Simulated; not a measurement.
# Simulated STM of Pd(331)

What would an STM show on Pd(331) at several biases?

Method: plane-wave DFT, PBE, built-in PAW, in the first sound run; inputs show where later runs differ.

## (1) Set-up

The cell holds 11 atoms: 11 Pd. Cell: a = 2.751 Å, b = 6.151 Å, c = 25.924 Å, α = 90.0°, β = 90.0°, γ = 102.9°. Vacuum lies along c.

## (2) Relaxation

The structure is relaxed first, because levels and dipoles at a surface follow the positions of the outer atoms.

input.yaml reads:

```yaml
crystal:
  lattice:
    - [2.75064538, 0.0, 0.0]
    - [-1.37532269, 5.99489262, 0.0]
    - [0.0, 0.0, 25.9242720476]
  atoms:
    - { symbol: Pd, position: [0.05263158, 0.10526316, 0.327878059] }
    - { symbol: Pd, position: [0.73684211, 0.47368421, 0.3623024472] }
    - { symbol: Pd, position: [0.42105263, 0.84210526, 0.3967268354] }
    - { symbol: Pd, position: [0.10526316, 0.21052632, 0.4311512236] }
    - { symbol: Pd, position: [0.78947368, 0.57894737, 0.4655756118] }
    - { symbol: Pd, position: [0.47368421, 0.94736842, 0.5] }
    - { symbol: Pd, position: [0.15789474, 0.31578947, 0.5344243882] }
    - { symbol: Pd, position: [0.84210526, 0.68421053, 0.5688487764] }
    - { symbol: Pd, position: [0.52631579, 0.05263158, 0.6032731646] }
    - { symbol: Pd, position: [0.21052632, 0.42105263, 0.6376975528] }
    - { symbol: Pd, position: [0.89473684, 0.78947368, 0.672121941] }
kpoints:
  mp_grid: { grid: [10, 5, 1] }
hamiltonian:
  xc: pbe
scf:
  occupations: { method: fermi_dirac, width: 0.1 }
  convergence: { dr2_threshold: 1.0e-08 }
efield:
  axis: 3
  dipole_correction: true
  ramp_position: 0.97
  ramp_width: 0.06
relax:
  f_tol: 0.015
  max_steps: 90
  constraints: [{ sites: [0, 1, 2] }]
output:
  write_potential: true
  write_density: true
  volumetric_format: npy
```

Command:

```sh
> dft run input.yaml --threads 4 --pin off --max-ram 6144MiB --backend cpu --events-out ev --progress --plain --runs-dir out
```

Numbers of over 12 decimals in the logs are rounded to 6 here.

Output:

```text
Warning: crystal.symmetry: narrowed to the stabiliser of the k-point mesh — unitary ops 2 → 1; excluded 1 operation that carries a point of the 10×5×1 mesh (shift [0, 0, 0]) off the mesh (the run samples exactly the mesh kpoints.mp_grid names, as under crystal.symmetry.detect: false, and its converged state has the mesh's symmetry, not the crystal's; ε∞, the Born charges and the force constants of a linear response (`dielectric:` by the response, `phonons.method: dfpt`) are averaged over those of the crystal's operations that the state keeps within a tolerance, where `mesh_tensors`, `unaveraged_element` or `gamma_mean_max_change_ev_ang2` stands beside them; [rest of the remark cut]
Engine: dft, aarch64-unknown-linux-gnu
Pseudopotentials: kind: paw
Pseudopotential: Pd, paw, valence charge 18, recommended cutoff 420 eV (normal), Pd.paw
Functional definition: PBE
  parameter kappa = 0.804
  parameter beta = 0.066725
  exchange = pbe_x(kappa = kappa, mu = beta*pi^2/3)
  correlation = pbe_c(beta = beta)
Crystal: 11 atoms, lattice volume = 427.487 Å³
Basis set: ecut = 420 eV, 8375 PW (Γ), exchange–correlation on 40×90×360 points (8 copies of the dense FFT grid, shifted against one another)
Bands: 119, of which v1, the nominal top of the filled ones, is band 99 counted from 1 (98 counted from 0)
Symmetry: 1 space group operations
k-points: 26 of 50 (time reversal used)
Non-local potential: Pd, projectors of the file, l = 0: 2, l = 1: 2, l = 2: 2, l = 3: 1
PAW form: soft (Blöchl's): semilocal exchange-correlation on the pseudo side does not see the compensation charge
PAW one-centre angular grid: Pd, 590 points (default); XC on 64 Gauss nodes
Initial density: superposition of atomic densities (neutral atoms: chi_scale 0, normalization atom), corrected by the library's trained network
Initial wavefunctions: pseudopotential atomic-orbital guess
Functional: x = pbe(κ = 0.804, μ = 0.219515), c = pbe(β = 0.066725)
SCF iter   1: F=—  HF=-76698.486179 eV  |F-HF|=—  |Δ(HF+E_count)|=         —  Δρ=1.00e-2  dr2=3.36e0  ethr=1.77e-3  p=0.000 e·Å  D=2.62e-10 V/Å  ΔV_dip=-0.00 eV  dr2_dipole=1.18e-7  V_vac-E_F(+/−)=4.62/4.62 eV  ⟨swp⟩=7.5  Hψ=12988  notcnv=0  defer=109
efield: sawtooth ramp at fractional position 0.9700 (set: `efield.ramp_position`, or a place that a band, a saddle search or an elastic batch's reference lends), width 0.0600; the density the first Hamiltonian is built on has a dipole p = 0.000 e·Å; the dipole correction subtracts the counter field D = 2.62e-10 V/Å, which shifts the + side's vacuum level by -0.00 eV against the − side's; the planar-averaged density in the ramp window peaks in size at 1.6e-5 e/Å³
preconditioner: auto → LDOS  [metal: Δε(μ)=0.004 eV  Ē_g=6.873 eV  σ=0.100 eV  W_gap=0.01  n_scr=90 (ndim 8)  ℏωp=18.8 eV  f_vac=0.571  D(μ)=22.45/eV (n_scr^D=220)  β→1.0]
SCF iter   2: F=—  HF=-76698.434597 eV  |F-HF|=—  |Δ(HF+E_count)|=   5.16e-2  Δρ=5.74e-3  dr2=2.64e-1  ethr=1.70e-3  p=0.000 e·Å  D=1.91e-6 V/Å  ΔV_dip=-0.00 eV  dr2_dipole=4.57e-7  V_vac-E_F(+/−)=4.88/4.88 eV  ⟨swp⟩=2.0  Hψ=3706  notcnv=0  defer=171
SCF iter   3: F=—  HF=-76698.421764 eV  |F-HF|=—  |Δ(HF+E_count)|=   1.28e-2  Δρ=2.05e-3  dr2=1.54e-1  ethr=1.33e-4  p=-0.000 e·Å  D=-1.29e-5 V/Å  ΔV_dip=0.00 eV  dr2_dipole=4.24e-9  V_vac-E_F(+/−)=4.83/4.83 eV  ⟨swp⟩=2.1  Hψ=4585  notcnv=0  defer=174
SCF iter   4: F=—  HF=-76698.416558 eV  |F-HF|=—  |Δ(HF+E_count)|=   5.21e-3  Δρ=6.60e-4  dr2=2.54e-3  ethr=7.78e-5  p=-0.000 e·Å  D=-1.26e-6 V/Å  ΔV_dip=0.00 eV  dr2_dipole=2.98e-8  V_vac-E_F(+/−)=4.88/4.88 eV  ⟨swp⟩=1.3  Hψ=2991  notcnv=0  defer=174
SCF iter   5: F=—  HF=-76698.417075 eV  |F-HF|=—  |Δ(HF+E_count)|=   5.16e-4  Δρ=2.56e-4  dr2=4.64e-4  ethr=1.28e-6  p=-0.000 e·Å  D=-2.67e-6 V/Å  ΔV_dip=0.00 eV  dr2_dipole=1.86e-9  V_vac-E_F(+/−)=4.88/4.88 eV  ⟨swp⟩=2.1  Hψ=4528  notcnv=0  defer=174
SCF iter   6: F=—  HF=-76698.417230 eV  |F-HF|=—  |Δ(HF+E_count)|=   1.55e-4  Δρ=1.16e-4  dr2=1.18e-4  ethr=2.34e-7  p=0.000 e·Å  D=1.64e-7 V/Å  ΔV_dip=-0.00 eV  dr2_dipole=2.75e-12  V_vac-E_F(+/−)=4.87/4.87 eV  ⟨swp⟩=2.5  Hψ=4739  notcnv=0  defer=174
SCF iter   7: F=—  HF=-76698.417214 eV  |F-HF|=—  |Δ(HF+E_count)|=   1.58e-5  Δρ=5.88e-5  dr2=3.30e-5  ethr=5.96e-8  p=-0.000 e·Å  D=-9.13e-7 V/Å  ΔV_dip=0.00 eV  dr2_dipole=2.75e-9  V_vac-E_F(+/−)=4.87/4.87 eV  ⟨swp⟩=2.5  Hψ=4308  notcnv=0  defer=174
SCF iter   8: F=—  HF=-76698.417226 eV  |F-HF|=—  |Δ(HF+E_count)|=   1.21e-5  Δρ=2.98e-5  dr2=6.20e-6  ethr=1.66e-8  p=0.000 e·Å  D=7.15e-7 V/Å  ΔV_dip=-0.00 eV  dr2_dipole=4.64e-11  V_vac-E_F(+/−)=4.87/4.87 eV  ⟨swp⟩=2.0  Hψ=4189  notcnv=0  defer=174
SCF iter   9: F=—  HF=-76698.416952 eV  |F-HF|=—  |Δ(HF+E_count)|=   2.74e-4  Δρ=8.75e-6  dr2=6.29e-7  ethr=3.13e-9  p=0.000 e·Å  D=5.00e-8 V/Å  ΔV_dip=-0.00 eV  dr2_dipole=1.20e-12  V_vac-E_F(+/−)=4.87/4.87 eV  ⟨swp⟩=2.0  Hψ=4528  notcnv=0  defer=171
SCF iter  10: F=—  HF=-76698.416953 eV  |F-HF|=—  |Δ(HF+E_count)|=   7.89e-7  Δρ=4.41e-6  dr2=1.67e-7  ethr=3.18e-10  p=0.000 e·Å  D=1.05e-7 V/Å  ΔV_dip=-0.00 eV  dr2_dipole=4.14e-11  V_vac-E_F(+/−)=4.87/4.87 eV  ⟨swp⟩=2.0  Hψ=4363  notcnv=0  defer=171
SCF iter  11: F=—  HF=-76698.416953 eV  |F-HF|=—  |Δ(HF+E_count)|=   7.82e-8  Δρ=2.40e-6  dr2=4.89e-8  ethr=8.43e-11  p=0.000 e·Å  D=1.84e-9 V/Å  ΔV_dip=-0.00 eV  dr2_dipole=1.13e-12  V_vac-E_F(+/−)=4.87/4.87 eV  ⟨swp⟩=1.2  Hψ=3043  notcnv=0  defer=171
SCF iter  12: F=-76698.416953 eV  HF=-76698.416953 eV  |F-HF|=2.67e-8  |Δ(HF+E_count)|=   5.25e-8  Δρ=8.14e-7  dr2=5.92e-9  ethr=5.05e-12  p=0.000 e·Å  D=1.53e-9 V/Å  ΔV_dip=-0.00 eV  dr2_dipole=1.96e-13  V_vac-E_F(+/−)=4.87/4.87 eV  ⟨swp⟩=7.9  Hψ=20600  notcnv=0
SCF 1 converged in 12 iterations: F = -76698.416953 eV  dr2 = 5.92e-9
  greatest PAW one-centre occupation: 0.999 electrons in one spin orbital (limit 2), on the Pd atom at site 0 (counted from 0), in its partial waves of l = 0
relax step   1: F+E_penalty+E_count = -76698.41695273 eV  Δ(F+E_penalty+E_count) = +0.000e0 eV  max|allowed force component| = 5.741e-1 eV/Å  Δτ_max = 0.0000 Å  (12 SCF iters, accepted)
Initial density: handed on by an earlier stage of this run
Initial wavefunctions: those handed on with the density
iter 1 solved again at ethr=6.58e-4 eV; its pass at ethr=3.10e-3 eV (dr2=1.30e0 eV) is discarded
SCF iter   1: F=—  HF=-76698.670865 eV  |F-HF|=—  |Δ(HF+E_count)|=         —  Δρ=1.31e-2  dr2=1.23e0  ethr=6.58e-4  p=0.000 e·Å  D=7.61e-7 V/Å  ΔV_dip=-0.00 eV  dr2_dipole=3.03e-1  V_vac-E_F(+/−)=4.88/4.88 eV  ⟨swp⟩=1.1  Hψ=10975  notcnv=0  defer=165
[...]
SCF iter  11: F=-76698.512624 eV  HF=-76698.512624 eV  |F-HF|=7.71e-9  |Δ(HF+E_count)|=   1.45e-8  Δρ=5.34e-7  dr2=2.47e-9  ethr=5.05e-12  p=-0.001 e·Å  D=-5.07e-4 V/Å  ΔV_dip=0.01 eV  dr2_dipole=2.90e-11  V_vac-E_F(+/−)=4.91/4.90 eV  ⟨swp⟩=8.2  Hψ=18166  notcnv=0
SCF 3 converged in 11 iterations: F = -76698.512624 eV  dr2 = 2.47e-9
relax step   3: F+E_penalty+E_count = -76698.51262405 eV  Δ(F+E_penalty+E_count) = -3.448e-3 eV  max|allowed force component| = 1.669e-2 eV/Å  Δτ_max = 0.0411 Å  (11 SCF iters, accepted)
SCF iter   1: F=—  HF=-76698.515180 eV  |F-HF|=—  |Δ(HF+E_count)|=         —  Δρ=1.48e-3  dr2=5.72e-3  ethr=3.47e-5  p=-0.001 e·Å  D=-5.07e-4 V/Å  ΔV_dip=0.01 eV  dr2_dipole=4.13e-5  V_vac-E_F(+/−)=4.91/4.90 eV  ⟨swp⟩=3.7  Hψ=6469  notcnv=0  defer=176
efield: sawtooth ramp at fractional position 0.9700 (set: `efield.ramp_position`, or a place that a band, a saddle search or an elastic batch's reference lends), width 0.0600; the density the first Hamiltonian is built on has a dipole p = -0.001 e·Å; the dipole correction subtracts the counter field D = -5.07e-4 V/Å, which shifts the + side's vacuum level by +0.01 eV against the − side's; the planar-averaged density in the ramp window peaks in size at 6.7e-6 e/Å³
preconditioner: auto → LDOS  [metal: Δε(μ)=0.007 eV  Ē_g=6.908 eV  σ=0.100 eV  W_gap=0.02  n_scr=90 (ndim 8)  ℏωp=18.8 eV  f_vac=0.565  D(μ)=22.63/eV (n_scr^D=224)  β→1.0]
SCF iter   2: F=—  HF=-76698.513844 eV  |F-HF|=—  |Δ(HF+E_count)|=   1.34e-3  Δρ=6.50e-4  dr2=2.37e-3  ethr=2.89e-6  p=-0.000 e·Å  D=-1.92e-4 V/Å  ΔV_dip=0.00 eV  dr2_dipole=2.89e-4  V_vac-E_F(+/−)=4.91/4.90 eV  ⟨swp⟩=2.9  Hψ=7169  notcnv=0  defer=176
SCF iter   3: F=—  HF=-76698.513180 eV  |F-HF|=—  |Δ(HF+E_count)|=   6.63e-4  Δρ=1.65e-4  dr2=1.34e-4  ethr=1.20e-6  p=-0.001 e·Å  D=-5.32e-4 V/Å  ΔV_dip=0.01 eV  dr2_dipole=7.16e-6  V_vac-E_F(+/−)=4.91/4.90 eV  ⟨swp⟩=2.3  Hψ=4965  notcnv=0  defer=176
SCF iter   4: F=—  HF=-76698.513156 eV  |F-HF|=—  |Δ(HF+E_count)|=   2.41e-5  Δρ=5.70e-5  dr2=3.51e-5  ethr=6.78e-8  p=-0.001 e·Å  D=-4.88e-4 V/Å  ΔV_dip=0.01 eV  dr2_dipole=2.10e-6  V_vac-E_F(+/−)=4.91/4.90 eV  ⟨swp⟩=2.3  Hψ=5353  notcnv=0  defer=176
SCF iter   5: F=—  HF=-76698.513178 eV  |F-HF|=—  |Δ(HF+E_count)|=   2.18e-5  Δρ=2.60e-5  dr2=6.77e-6  ethr=1.77e-8  p=-0.001 e·Å  D=-5.01e-4 V/Å  ΔV_dip=0.01 eV  dr2_dipole=6.09e-8  V_vac-E_F(+/−)=4.91/4.90 eV  ⟨swp⟩=2.1  Hψ=4375  notcnv=0  defer=176
SCF iter   6: F=—  HF=-76698.512903 eV  |F-HF|=—  |Δ(HF+E_count)|=   2.75e-4  Δρ=1.57e-5  dr2=2.59e-6  ethr=3.42e-9  p=-0.001 e·Å  D=-5.09e-4 V/Å  ΔV_dip=0.01 eV  dr2_dipole=3.46e-11  V_vac-E_F(+/−)=4.91/4.90 eV  ⟨swp⟩=1.8  Hψ=3692  notcnv=0  defer=176
SCF iter   7: F=—  HF=-76698.512904 eV  |F-HF|=—  |Δ(HF+E_count)|=   7.78e-7  Δρ=6.96e-6  dr2=5.11e-7  ethr=1.31e-9  p=-0.001 e·Å  D=-5.07e-4 V/Å  ΔV_dip=0.01 eV  dr2_dipole=3.52e-9  V_vac-E_F(+/−)=4.91/4.90 eV  ⟨swp⟩=1.9  Hψ=3677  notcnv=0  defer=176
SCF iter   8: F=—  HF=-76698.512904 eV  |F-HF|=—  |Δ(HF+E_count)|=   1.54e-7  Δρ=1.43e-6  dr2=1.85e-8  ethr=2.58e-10  p=-0.001 e·Å  D=-5.08e-4 V/Å  ΔV_dip=0.01 eV  dr2_dipole=1.99e-10  V_vac-E_F(+/−)=4.91/4.90 eV  ⟨swp⟩=2.2  Hψ=4126  notcnv=0  defer=176
SCF iter   9: F=-76698.512904 eV  HF=-76698.512904 eV  |F-HF|=2.50e-8  |Δ(HF+E_count)|=   3.80e-8  Δρ=7.07e-7  dr2=4.66e-9  ethr=5.05e-12  p=-0.001 e·Å  D=-5.08e-4 V/Å  ΔV_dip=0.01 eV  dr2_dipole=4.68e-11  V_vac-E_F(+/−)=4.91/4.90 eV  ⟨swp⟩=8.7  Hψ=19479  notcnv=0
SCF 4 converged in 9 iterations: F = -76698.512904 eV  dr2 = 4.66e-9
relax step   4: F+E_penalty+E_count = -76698.51290377 eV  Δ(F+E_penalty+E_count) = -2.797e-4 eV  max|allowed force component| = 3.718e-3 eV/Å  Δτ_max = 0.0188 Å  (9 SCF iters, accepted)
NSCF: frozen V_eff on 26 k-points
the band table was solved once a step of the walk had ended and its energy, with any forces and stress, was formed, with the checks that follow a solve (16685 applications of the Hamiltonian). They found nothing against the state; the energy, forces and stress were not computed again (output.eigenvalues in the input reference)
WARN: The input density's exchange-correlation potential varies sharply where the density is thin. Do not read a vacuum level from v_tot or v_xc, or from such a field of the output density. On a cell that repeats whose density bears no net charge and no dipole along the vacuum's axis use v_es (v_loc + v_h of the components); under efield.dipole_correction with no amplitude use v_es + v_field, which holds any external [...]
SCF converged after 9 iterations
Free energy (F): -76698.512904 eV
Harris-Foulkes:  -76698.512904 eV  (|F-HF|=2.50e-8)
Internal energy: -76697.792889 eV  (E = F + TS)
E sigma→0 (E₀):  -76698.152897 eV
Entropy (-TS):   -0.720015 eV (-65.456 meV/atom)
Fermi energy:    4.463880 eV
Dipole field:    D = -0.000514 V/Å  (p = -0.001215 e·Å, saw-weighted, corrected)
Work function:   Φ+ = 4.9125 eV   Φ− = 4.8992 eV
Levels:          The Fermi level and band energies are counted from a zero that moves with the ramp; work functions are not
--- Per-component energies (eV) ---
  E_band       = -4490.004413
  E_kinetic    = 5646.574719
  E_local      = -368271.495418  (includes V_loc(G=0)·N_el)
  E_nonlocal   = 2393.195115
  E_hartree    = 180844.315636
  E_xc         = -1849.018613
  E_vxc        = -2318.752787  (∫ρ·V_xc dr)
  E_paw        = -41255.407927  (= ΣΔE_a)
  E_vpaw       = -3628.151780  (= ΣTr[D̂ρ^β])
  E_aug_tail   = 0.002410  (compensation charges beyond the density's cutoff)
  E_efield     = 0.000000  (sawtooth field / dipole correction)
  E_vefield    = 0.009717  (∫n·V_field dr)
  E_ewald      = 145794.041189
  E_smearing   = -0.720015  (= −TS)
  E_closure    = -0.000000  (closes the sum)
  Σ components = -76698.512904   (vs F -76698.512904, Δ=0.00e0)
--- Forces (eV/Å), atoms counted from 1 ---
  atom   1  Pd     0.00112532     0.07357730     0.28113648
  atom   2  Pd    -0.00030959     0.08251760    -0.06021336
  atom   3  Pd    -0.00100401    -0.16283001    -0.21979123
  atom   4  Pd     0.00001352     0.00091960     0.00147364
  atom   5  Pd    -0.00001180     0.00069224    -0.00007941
  atom   6  Pd     0.00005607     0.00112093     0.00071579
  atom   7  Pd     0.00002222     0.00091855     0.00078288
  atom   8  Pd     0.00006106     0.00126990    -0.00371759
  atom   9  Pd    -0.00006714    -0.00013074    -0.00016858
  atom  10  Pd     0.00002946     0.00090305    -0.00151988
  atom  11  Pd     0.00008578     0.00106528     0.00139524
  max |Σ_I F_I| component: 2.37e-5 eV/Å
--- Band table (eV; the first three rows and the last of 26) ---
  k-point 0: bands = [... 95 lower, 4.1416, 4.2806, 4.3893, 4.4396, 4.4731, 4.5714, 4.5890, 4.5928, ... 16 higher]
  k-point 1: bands = [... 95 lower, 4.0245, 4.0884, 4.2749, 4.2956, 4.3352, 4.4272, 4.4905, 4.5690, ... 16 higher]
  k-point 2: bands = [... 95 lower, 4.0333, 4.0890, 4.2000, 4.3181, 4.3304, 4.3891, 4.4515, 4.4778, ... 16 higher]
  k-point 25: bands = [... 95 lower, 4.5566, 4.5869, 4.6179, 4.6637, 6.5352, 6.8686, 6.9804, 7.3758, ... 16 higher]
--- Relaxed structure (4 steps of the walk, 4 accepted, 0 SCFs on fresh bases) ---
  F+E_penalty+E_count = -76698.51290377 eV   max|allowed force component| = 3.718e-3 eV/Å
  atoms:
    - { symbol: Pd, position: [0.052632, 0.105263, 0.327878059] }
    - { symbol: Pd, position: [0.736842, 0.473684, 0.3623024472] }
    - { symbol: Pd, position: [0.42105263, 0.84210526, 0.3967268354] }
    - { symbol: Pd, position: [0.106014, 0.212097, 0.433234] }
    - { symbol: Pd, position: [0.792533, 0.584708, 0.468452] }
    - { symbol: Pd, position: [0.477256, 0.953883, 0.503914] }
    - { symbol: Pd, position: [0.161289, 0.321598, 0.539270] }
    - { symbol: Pd, position: [0.847598, 0.693873, 0.574017] }
    - { symbol: Pd, position: [0.534572, 0.067835, 0.611761] }
    - { symbol: Pd, position: [0.214553, 0.427945, 0.645902] }
    - { symbol: Pd, position: [0.897987, 0.795160, 0.677036] }
```

Elapsed: 5.1 min, on 4 threads of Arm Neoverse N1, shared host; peak memory 1.8 GiB.

Step by step:

```
step  energy less that of the first step (eV)  largest force component (eV/Å)
   1                                   0.0000                          0.5741
   2                                  -0.0922                          0.0505
   3                                  -0.0957                          0.0167
   4                                  -0.0960                          0.0037
```

The atoms that moved most (Å):

```
atom     dx     dy     dz  length
 Pd9  0.002  0.091  0.220   0.238
Pd10  0.002  0.041  0.213   0.217
 Pd8  0.002  0.058  0.134   0.146
Pd11  0.001  0.034  0.127   0.132
 Pd7  0.001  0.035  0.126   0.130
 Pd6  0.001  0.039  0.101   0.109
 Pd5  0.000  0.035  0.075   0.082
 Pd4  0.000  0.009  0.054   0.055
```

Numbers from this step:

```yaml
energy_at_zero_smearing: -76698.1529 eV
work_function_upper_face: 4.912 eV
dipole_along_the_normal: -0.001215 e·Å
```

The relaxation took 4 steps and lowered the energy by 0.096 eV; the largest force on the free atoms ends at 0.0037 eV/Å.

The work function of the upper face is 4.91 eV.

[end of part 1 of 3]

[Logs are printed without paths, hosts, clocks, repeated set-up lines and the standing remarks that a program may print on its own settings, such as how far it seeks lower states.]

[Hosts, paths, dates, database ids (printed as entryN), source tags and the programs' standing remarks are cut or masked in the printed files.]
